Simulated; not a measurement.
# Slab bands of 1 layer of Bi on Au(111)

Wanted: the bands of 1 layer of Bi on Au(111), and its levels against the vacuum.

Method: plane-wave DFT, PBE, built-in PAW, in the first sound run; inputs show where later runs differ.

### 1. The starting structure

The cell holds 9 atoms: 8 Au and 1 Bi. Its edges and angles: a = 2.885 Å, b = 2.885 Å, c = 36.845 Å, α = 90.0°, β = 90.0°, γ = 60.0°. Vacuum lies along c.

### 2. Relaxing the slab

The structure is relaxed first, because levels and dipoles at a surface follow the positions of the outer atoms.

input.yaml reads:

```yaml
crystal:
  lattice:
    - [2.8849956672, 0.0, 0.0]
    - [1.4424978336, 2.4984795376, 0.0]
    - [0.0, 0.0, 36.8447127863]
  atoms:
    - { symbol: Au, position: [0.3333333333, 0.3333333333, 0.244268426] }
    - { symbol: Au, position: [0.6666666667, 0.6666666667, 0.3082013195] }
    - { symbol: Au, position: [0.0, 0.0, 0.372134213] }
    - { symbol: Au, position: [0.3333333333, 0.3333333333, 0.4360671065] }
    - { symbol: Au, position: [0.6666666667, 0.6666666667, 0.5] }
    - { symbol: Au, position: [0.0, 0.0, 0.5639328935] }
    - { symbol: Au, position: [0.3333333333, 0.3333333333, 0.627865787] }
    - { symbol: Au, position: [0.6666666667, 0.6666666667, 0.6917986805] }
    - { symbol: Bi, position: [0.0, 0.0, 0.755731574] }
kpoints:
  mp_grid: { grid: [18, 18, 1] }
hamiltonian:
  xc: pbe
scf:
  occupations: { method: fermi_dirac, width: 0.1 }
  convergence: { dr2_threshold: 1.0e-08 }
efield:
  axis: 3
  dipole_correction: true
  ramp_position: 0.97
  ramp_width: 0.06
relax:
  f_tol: 0.01
  max_steps: 60
  constraints: [{ sites: [2, 3, 4, 5] }]
output:
  write_potential: true
  write_density: true
  volumetric_format: npy
```

On the command line:

```sh
dft run input.yaml --threads 4 --pin off --max-ram 12288MiB --backend cpu --events-out ev --progress --plain --runs-dir out
```

Numbers of over 12 decimals in the logs are rounded to 6 here.

What it wrote:

```text
Engine: dft, aarch64-unknown-linux-gnu
Pseudopotentials: kind: paw
Pseudopotential: Au, paw, valence charge 19, recommended cutoff 420 eV (normal), Au.paw
Pseudopotential: Bi, paw, valence charge 15, recommended cutoff 420 eV (normal), Bi.paw
Functional definition: PBE
  parameter kappa = 0.804
  parameter beta = 0.066725
  exchange = pbe_x(kappa = kappa, mu = beta*pi^2/3)
  correlation = pbe_c(beta = beta)
Crystal: 9 atoms, lattice volume = 265.580 Å³
Basis set: ecut = 420 eV, 5199 PW (Γ), exchange–correlation on 40×40×500 points (8 copies of the dense FFT grid, shifted against one another)
Bands: 101, of which v1, the nominal top of the filled ones, is band 84 counted from 1 (83 counted from 0)
Symmetry: 6 space group operations
Space group: P3m1 (ITA 156), of the structure as read, at distance tolerance 6.4e-5 Å
k-points: 37 of 324 (time reversal used)
Non-local potential: Au, projectors of the file, l = 0: 3, l = 1: 2, l = 2: 2, l = 3: 1
Non-local potential: Bi, projectors of the file, l = 0: 2, l = 1: 2, l = 2: 2, l = 3: 2
PAW form: soft (Blöchl's): semilocal exchange-correlation on the pseudo side does not see the compensation charge
PAW one-centre angular grid: Au, 590 points (default); XC on 64 Gauss nodes
PAW one-centre angular grid: Bi, 590 points (default); XC on 64 Gauss nodes
Initial density: superposition of atomic densities (neutral atoms: chi_scale 0, normalization atom), corrected by the library's trained network
Initial wavefunctions: pseudopotential atomic-orbital guess
Functional: x = pbe(κ = 0.804, μ = 0.219515), c = pbe(β = 0.066725)
SCF iter   1: F=—  HF=-117588.857011 eV  |F-HF|=—  |Δ(HF+E_count)|=         —  Δρ=5.17e-3  dr2=7.83e0  ethr=1.77e-3  p=0.010 e·Å  D=6.83e-3 V/Å  ΔV_dip=-0.25 eV  dr2_dipole=9.79e0  V_vac-E_F(+/−)=4.11/4.37 eV  ⟨swp⟩=7.4  Hψ=15461  notcnv=0  defer=177
efield: sawtooth ramp at fractional position 0.9700 (set: `efield.ramp_position`, or a place that a band, a saddle search or an elastic batch's reference lends), width 0.0600; the density the first Hamiltonian is built on has a dipole p = 0.010 e·Å; the dipole correction subtracts the counter field D = 6.83e-3 V/Å, which shifts the + side's vacuum level by -0.25 eV against the − side's; the planar-averaged density in the ramp window peaks in size at 2.9e-5 e/Å³
preconditioner: auto → LDOS  [metal: Δε(μ)=0.055 eV  Ē_g=11.570 eV  σ=0.100 eV  W_gap=0.14  n_scr=46 (ndim 8)  ℏωp=23.1 eV  f_vac=0.397  D(μ)=2.65/eV (n_scr^D=14)  β→1.0]
SCF iter   2: F=—  HF=-117588.746262 eV  |F-HF|=—  |Δ(HF+E_count)|=   1.11e-1  Δρ=2.64e-3  dr2=6.27e-1  ethr=1.77e-3  p=0.093 e·Å  D=6.35e-2 V/Å  ΔV_dip=-2.34 eV  dr2_dipole=6.24e-1  V_vac-E_F(+/−)=2.92/5.26 eV  ⟨swp⟩=2.2  Hψ=4575  notcnv=0  defer=233
SCF iter   3: F=—  HF=-117588.730882 eV  |F-HF|=—  |Δ(HF+E_count)|=   1.54e-2  Δρ=5.04e-4  dr2=1.10e-2  ethr=3.76e-4  p=0.078 e·Å  D=5.35e-2 V/Å  ΔV_dip=-1.97 eV  dr2_dipole=1.41e-2  V_vac-E_F(+/−)=3.14/5.11 eV  ⟨swp⟩=1.9  Hψ=4007  notcnv=0  defer=234
SCF iter   4: F=—  HF=-117588.731679 eV  |F-HF|=—  |Δ(HF+E_count)|=   7.97e-4  Δρ=3.06e-4  dr2=4.39e-4  ethr=6.59e-6  p=0.083 e·Å  D=5.63e-2 V/Å  ΔV_dip=-2.07 eV  dr2_dipole=7.72e-5  V_vac-E_F(+/−)=3.09/5.16 eV  ⟨swp⟩=2.2  Hψ=5532  notcnv=0  defer=229
SCF iter   5: F=—  HF=-117588.731591 eV  |F-HF|=—  |Δ(HF+E_count)|=   8.73e-5  Δρ=8.22e-5  dr2=8.46e-5  ethr=2.63e-7  p=0.083 e·Å  D=5.63e-2 V/Å  ΔV_dip=-2.08 eV  dr2_dipole=4.56e-7  V_vac-E_F(+/−)=3.09/5.16 eV  ⟨swp⟩=2.9  Hψ=7337  notcnv=0  defer=229
SCF iter   6: F=—  HF=-117588.731540 eV  |F-HF|=—  |Δ(HF+E_count)|=   5.08e-5  Δρ=4.69e-5  dr2=1.65e-5  ethr=5.07e-8  p=0.083 e·Å  D=5.66e-2 V/Å  ΔV_dip=-2.08 eV  dr2_dipole=9.63e-9  V_vac-E_F(+/−)=3.09/5.17 eV  ⟨swp⟩=2.3  Hψ=5520  notcnv=0  defer=229
SCF iter   7: F=—  HF=-117588.731514 eV  |F-HF|=—  |Δ(HF+E_count)|=   2.62e-5  Δρ=1.21e-5  dr2=9.17e-7  ethr=9.87e-9  p=0.083 e·Å  D=5.66e-2 V/Å  ΔV_dip=-2.09 eV  dr2_dipole=1.08e-7  V_vac-E_F(+/−)=3.08/5.17 eV  ⟨swp⟩=2.1  Hψ=5395  notcnv=0  defer=229
SCF iter   8: F=—  HF=-117588.731387 eV  |F-HF|=—  |Δ(HF+E_count)|=   1.28e-4  Δρ=5.66e-6  dr2=2.82e-7  ethr=5.49e-10  p=0.083 e·Å  D=5.66e-2 V/Å  ΔV_dip=-2.09 eV  dr2_dipole=3.15e-9  V_vac-E_F(+/−)=3.08/5.17 eV  ⟨swp⟩=2.2  Hψ=5718  notcnv=0  defer=227
SCF iter   9: F=—  HF=-117588.731387 eV  |F-HF|=—  |Δ(HF+E_count)|=   1.73e-8  Δρ=1.26e-6  dr2=3.04e-8  ethr=1.69e-10  p=0.083 e·Å  D=5.67e-2 V/Å  ΔV_dip=-2.09 eV  dr2_dipole=9.25e-9  V_vac-E_F(+/−)=3.08/5.17 eV  ⟨swp⟩=2.1  Hψ=5320  notcnv=0  defer=227
SCF iter  10: F=-117588.731387 eV  HF=-117588.731387 eV  |F-HF|=6.40e-10  |Δ(HF+E_count)|=   1.27e-8  Δρ=6.34e-7  dr2=2.80e-9  ethr=5.99e-12  p=0.083 e·Å  D=5.67e-2 V/Å  ΔV_dip=-2.09 eV  dr2_dipole=1.39e-10  V_vac-E_F(+/−)=3.08/5.17 eV  ⟨swp⟩=10.5  Hψ=26447  notcnv=0
SCF 1 converged in 10 iterations: F = -117588.731387 eV  dr2 = 2.80e-9
  greatest PAW one-centre occupation: 1.000 electrons in one spin orbital (limit 2), on the Au atom at site 3 (counted from 0), in its partial waves of l = 0
relax step   1: F+E_penalty+E_count = -117588.73138660 eV  Δ(F+E_penalty+E_count) = +0.000e0 eV  max|allowed force component| = 1.748e0 eV/Å  Δτ_max = 0.0000 Å  (10 SCF iters, accepted)
Initial density: handed on by an earlier stage of this run
Initial wavefunctions: those handed on with the density
iter 1 solved again at ethr=2.98e-4 eV; its pass at ethr=3.10e-3 eV (dr2=4.98e-1 eV) is discarded
SCF iter   1: F=—  HF=-117588.999066 eV  |F-HF|=—  |Δ(HF+E_count)|=         —  Δρ=3.92e-3  dr2=5.22e-1  ethr=2.98e-4  p=0.083 e·Å  D=5.67e-2 V/Å  ΔV_dip=-2.09 eV  dr2_dipole=3.78e-1  V_vac-E_F(+/−)=3.14/5.22 eV  ⟨swp⟩=1.5  Hψ=14711  notcnv=0  defer=226
efield: sawtooth ramp at fractional position 0.9700 (set: `efield.ramp_position`, or a place that a band, a saddle search or an elastic batch's reference lends), width 0.0600; the density the first Hamiltonian is built on has a dipole p = 0.083 e·Å; the dipole correction subtracts the counter field D = 5.67e-2 V/Å, which shifts the + side's vacuum level by -2.09 eV against the − side's; the planar-averaged density in the ramp window peaks in size at 1.1e-5 e/Å³
preconditioner: auto → LDOS  [metal: Δε(μ)=0.021 eV  Ē_g=11.451 eV  σ=0.100 eV  W_gap=0.05  n_scr=46 (ndim 8)  ℏωp=23.1 eV  f_vac=0.391  D(μ)=3.32/eV (n_scr^D=16)  β→1.0]
SCF iter   2: F=—  HF=-117588.988303 eV  |F-HF|=—  |Δ(HF+E_count)|=   1.08e-2  Δρ=1.66e-3  dr2=3.27e-2  ethr=2.98e-4  p=0.072 e·Å  D=4.92e-2 V/Å  ΔV_dip=-1.81 eV  dr2_dipole=9.15e-3  V_vac-E_F(+/−)=3.35/5.16 eV  ⟨swp⟩=1.9  Hψ=3874  notcnv=0  defer=226
[...]
SCF iter   8: F=—  HF=-117589.103838 eV  |F-HF|=—  |Δ(HF+E_count)|=   4.68e-7  Δρ=3.81e-6  dr2=7.51e-8  ethr=1.40e-10  p=0.070 e·Å  D=4.76e-2 V/Å  ΔV_dip=-1.75 eV  dr2_dipole=7.97e-9  V_vac-E_F(+/−)=3.48/5.23 eV  ⟨swp⟩=2.3  Hψ=5594  notcnv=0  defer=242
SCF iter   9: F=-117589.103838 eV  HF=-117589.103838 eV  |F-HF|=1.06e-8  |Δ(HF+E_count)|=   5.15e-9  Δρ=9.04e-7  dr2=2.07e-9  ethr=5.99e-12  p=0.070 e·Å  D=4.76e-2 V/Å  ΔV_dip=-1.75 eV  dr2_dipole=3.50e-10  V_vac-E_F(+/−)=3.48/5.23 eV  ⟨swp⟩=8.7  Hψ=29304  notcnv=0
SCF 3 converged in 9 iterations: F = -117589.103838 eV  dr2 = 2.07e-9
  greatest PAW one-centre occupation: 1.000 electrons in one spin orbital (limit 2), on the Au atom at site 2 (counted from 0), in its partial waves of l = 0
relax step   3: F+E_penalty+E_count = -117589.10383807 eV  Δ(F+E_penalty+E_count) = -1.197e-1 eV  max|allowed force component| = 2.908e-1 eV/Å  Δτ_max = 0.1978 Å  (9 SCF iters, accepted)
[...]
relax step   4: F+E_penalty+E_count = -117589.15898359 eV  Δ(F+E_penalty+E_count) = -5.515e-2 eV  max|allowed force component| = 1.204e-1 eV/Å  Δτ_max = 0.2000 Å  (10 SCF iters, accepted)
[...]
relax step   5: F+E_penalty+E_count = -117589.17456972 eV  Δ(F+E_penalty+E_count) = -1.559e-2 eV  max|allowed force component| = 1.060e-2 eV/Å  Δτ_max = 0.1901 Å  (9 SCF iters, accepted)
SCF iter   1: F=—  HF=-117589.174805 eV  |F-HF|=—  |Δ(HF+E_count)|=         —  Δρ=1.68e-4  dr2=1.51e-3  ethr=3.91e-6  p=0.063 e·Å  D=4.30e-2 V/Å  ΔV_dip=-1.59 eV  dr2_dipole=1.43e-3  V_vac-E_F(+/−)=3.69/5.28 eV  ⟨swp⟩=3.2  Hψ=8806  notcnv=0  defer=235
efield: sawtooth ramp at fractional position 0.9700 (set: `efield.ramp_position`, or a place that a band, a saddle search or an elastic batch's reference lends), width 0.0600; the density the first Hamiltonian is built on has a dipole p = 0.063 e·Å; the dipole correction subtracts the counter field D = 4.30e-2 V/Å, which shifts the + side's vacuum level by -1.59 eV against the − side's; the planar-averaged density in the ramp window peaks in size at 1.3e-5 e/Å³
preconditioner: auto → LDOS  [metal: Δε(μ)=0.065 eV  Ē_g=11.316 eV  σ=0.100 eV  W_gap=0.16  n_scr=46 (ndim 8)  ℏωp=23.1 eV  f_vac=0.369  D(μ)=3.07/eV (n_scr^D=16)  β→1.0]
SCF iter   2: F=—  HF=-117589.174776 eV  |F-HF|=—  |Δ(HF+E_count)|=   2.92e-5  Δρ=7.80e-5  dr2=1.61e-4  ethr=9.03e-7  p=0.063 e·Å  D=4.28e-2 V/Å  ΔV_dip=-1.58 eV  dr2_dipole=1.29e-4  V_vac-E_F(+/−)=3.70/5.28 eV  ⟨swp⟩=1.1  Hψ=4344  notcnv=0  defer=235
SCF iter   3: F=—  HF=-117589.174784 eV  |F-HF|=—  |Δ(HF+E_count)|=   8.17e-6  Δρ=7.04e-5  dr2=4.32e-5  ethr=9.66e-8  p=0.063 e·Å  D=4.27e-2 V/Å  ΔV_dip=-1.57 eV  dr2_dipole=2.31e-6  V_vac-E_F(+/−)=3.70/5.27 eV  ⟨swp⟩=2.1  Hψ=5508  notcnv=0  defer=235
SCF iter   4: F=—  HF=-117589.174765 eV  |F-HF|=—  |Δ(HF+E_count)|=   1.97e-5  Δρ=1.53e-5  dr2=1.74e-6  ethr=2.58e-8  p=0.063 e·Å  D=4.27e-2 V/Å  ΔV_dip=-1.57 eV  dr2_dipole=7.32e-8  V_vac-E_F(+/−)=3.70/5.28 eV  ⟨swp⟩=2.5  Hψ=5777  notcnv=0  defer=235
SCF iter   5: F=—  HF=-117589.174636 eV  |F-HF|=—  |Δ(HF+E_count)|=   1.29e-4  Δρ=3.27e-6  dr2=3.02e-8  ethr=1.04e-9  p=0.063 e·Å  D=4.27e-2 V/Å  ΔV_dip=-1.57 eV  dr2_dipole=4.92e-10  V_vac-E_F(+/−)=3.70/5.28 eV  ⟨swp⟩=3.0  Hψ=6483  notcnv=0  defer=235
SCF iter   6: F=-117589.174636 eV  HF=-117589.174636 eV  |F-HF|=1.03e-9  |Δ(HF+E_count)|=   4.76e-8  Δρ=1.21e-6  dr2=9.71e-9  ethr=5.99e-12  p=0.063 e·Å  D=4.27e-2 V/Å  ΔV_dip=-1.57 eV  dr2_dipole=3.38e-9  V_vac-E_F(+/−)=3.70/5.28 eV  ⟨swp⟩=10.9  Hψ=28032  notcnv=0
SCF 6 converged in 6 iterations: F = -117589.174636 eV  dr2 = 9.71e-9
relax step   6: F+E_penalty+E_count = -117589.17463566 eV  Δ(F+E_penalty+E_count) = -6.594e-5 eV  max|allowed force component| = 1.028e-3 eV/Å  Δτ_max = 0.0153 Å  (6 SCF iters, accepted)
NSCF: frozen V_eff on 37 k-points
the band table was solved once a step of the walk had ended and its energy, with any forces and stress, was formed, with the checks that follow a solve (20238 applications of the Hamiltonian). They found nothing against the state; the energy, forces and stress were not computed again (output.eigenvalues in the input reference)
WARN: The output density's exchange-correlation potential varies sharply where the density is thin. Do not read a vacuum level from v_tot or v_xc, or from such a field of the output density. On a cell that repeats whose density bears no net charge and no dipole along the vacuum's axis use v_es (v_loc + v_h of the components); under efield.dipole_correction with no amplitude use v_es + v_field, which holds any externa [...]
SCF converged after 6 iterations
Free energy (F): -117589.174636 eV
Harris-Foulkes:  -117589.174636 eV  (|F-HF|=1.03e-9)
Internal energy: -117589.073875 eV  (E = F + TS)
E sigma→0 (E₀):  -117589.124255 eV
Entropy (-TS):   -0.100761 eV (-11.196 meV/atom)
Fermi energy:    10.256802 eV
Dipole field:    D = 0.042616 V/Å  (p = 0.062547 e·Å, saw-weighted, corrected)
Work function:   Φ+ = 3.7045 eV   Φ− = 5.2747 eV
Levels:          The Fermi level and band energies are counted from a zero that moves with the ramp; work functions are not
--- Per-component energies (eV) ---
  E_band       = -3321.125421
  E_kinetic    = 5146.120631
  E_local      = -389538.269517  (includes V_loc(G=0)·N_el)
  E_nonlocal   = 1154.947162
  E_hartree    = 192720.717595
  E_xc         = -1977.091008
  E_vxc        = -2348.323646  (∫ρ·V_xc dr)
  E_paw        = -88316.911630  (= ΣΔE_a)
  E_vpaw       = -3178.167030  (= ΣTr[D̂ρ^β])
  E_aug_tail   = 0.011170  (compensation charges beyond the density's cutoff)
  E_efield     = 0.001333  (sawtooth field / dipole correction)
  E_vefield    = 1.099042  (∫n·V_field dr)
  E_ewald      = 163221.400390
  E_smearing   = -0.100761  (= −TS)
  E_closure    = -0.000000  (closes the sum)
  Σ components = -117589.174636   (vs F -117589.174636, Δ=0.00e0)
--- Forces (eV/Å), atoms counted from 1 ---
  atom   1  Au     0.00000000     0.00000000    -0.00029120
  atom   2  Au     0.00000000     0.00000000    -0.00025825
  atom   3  Au    -0.00000000    -0.00000000    -0.39629263
  atom   4  Au     0.00000000     0.00000000     0.00002089
  atom   5  Au    -0.00000000     0.00000000    -0.00512777
  atom   6  Au     0.00000000     0.00000000     0.40197941
  atom   7  Au    -0.00000000    -0.00000000     0.00043219
  atom   8  Au    -0.00000000     0.00000000     0.00058993
  atom   9  Bi    -0.00000000     0.00000000    -0.00102782
  max |Σ_I F_I| component: 2.47e-5 eV/Å
--- Band table (eV; the first three rows and the last of 37) ---
  k-point 0: bands = [... 80 lower, 7.9054, 8.1391, 8.1391, 8.1490, 8.2780, 8.2780, 9.8344, 10.6196, ... 13 higher]
  k-point 1: bands = [... 80 lower, 7.9071, 8.0231, 8.1412, 8.1897, 8.2808, 8.8102, 10.1026, 10.7893, ... 13 higher]
  k-point 2: bands = [... 80 lower, 7.9102, 8.0424, 8.1457, 8.2891, 8.5877, 9.4004, 10.6361, 11.3031, ... 13 higher]
  k-point 36: bands = [... 80 lower, 11.9135, 12.8794, 12.9145, 12.9332, 13.1065, 13.2748, 13.3822, 13.4632, ... 13 higher]
--- Relaxed structure (6 steps of the walk, 6 accepted, 0 SCFs on fresh bases) ---
  F+E_penalty+E_count = -117589.17463566 eV   max|allowed force component| = 1.028e-3 eV/Å
  atoms:
    - { symbol: Au, position: [0.333333, 0.333333, 0.237437] }
    - { symbol: Au, position: [0.666667, 0.666667, 0.305463] }
    - { symbol: Au, position: [0.0, 0.0, 0.372134] }
    - { symbol: Au, position: [0.333333, 0.333333, 0.4360671065] }
    - { symbol: Au, position: [0.666667, 0.666667, 0.500000] }
    - { symbol: Au, position: [0.0, 0.0, 0.563933] }
    - { symbol: Au, position: [0.333333, 0.333333, 0.630739] }
    - { symbol: Au, position: [0.666667, 0.666667, 0.698481] }
    - { symbol: Bi, position: [2.0476123594264523e-17, 0, 0.777394] }
```

The job ended after 3.1 min (4 threads of Arm Neoverse V1, shared host; peak memory 1.2 GiB; 12 min of CPU time).

Relaxation path:

```csv
step,energy less that of the first step (eV),largest force component (eV/Å)
1,0.0000,1.7481
2,-0.2527,0.4931
3,-0.3725,0.2908
4,-0.4276,0.1204
5,-0.4432,0.0106
6,-0.4432,0.0010
```

Forces are held to the 6 operations that the run works with; a distortion that breaks them can't arise in this run.

The atoms that moved most (Å):

```csv
atom,dx,dy,dz,length
Bi9,0.000,0.000,0.798,0.798
Au1,0.000,0.000,-0.252,0.252
Au8,0.000,0.000,0.246,0.246
Au7,0.000,0.000,0.106,0.106
Au2,0.000,0.000,-0.101,0.101
```

Numbers from this step:

* energy at zero smearing: -117589.1243 eV
* work function, upper face: 3.704 eV
* work function, lower face: 5.275 eV
* dipole along the normal: 0.06255 e·Å
* step between the vacuum levels: -1.570 eV

The relaxation took 6 steps and lowered the energy by 0.44 eV; the largest force on the free atoms ends at 0.0010 eV/Å.

The work function of the upper face is 3.70 eV.

[end of part 1 of 3]

[Logs are printed without paths, hosts, clocks, repeated set-up lines and the standing remarks that a program may print on its own settings, such as how far it seeks lower states.]

[Hosts, paths, dates, database ids (printed as entryN), source tags and the programs' standing remarks are cut or masked in the printed files.]

[Maps of the electrostatic potential energy from the program leave out the sawtooth potential of an applied field or a dipole correction, so their vacuum need not be flat; planar profiles and work functions include it.]
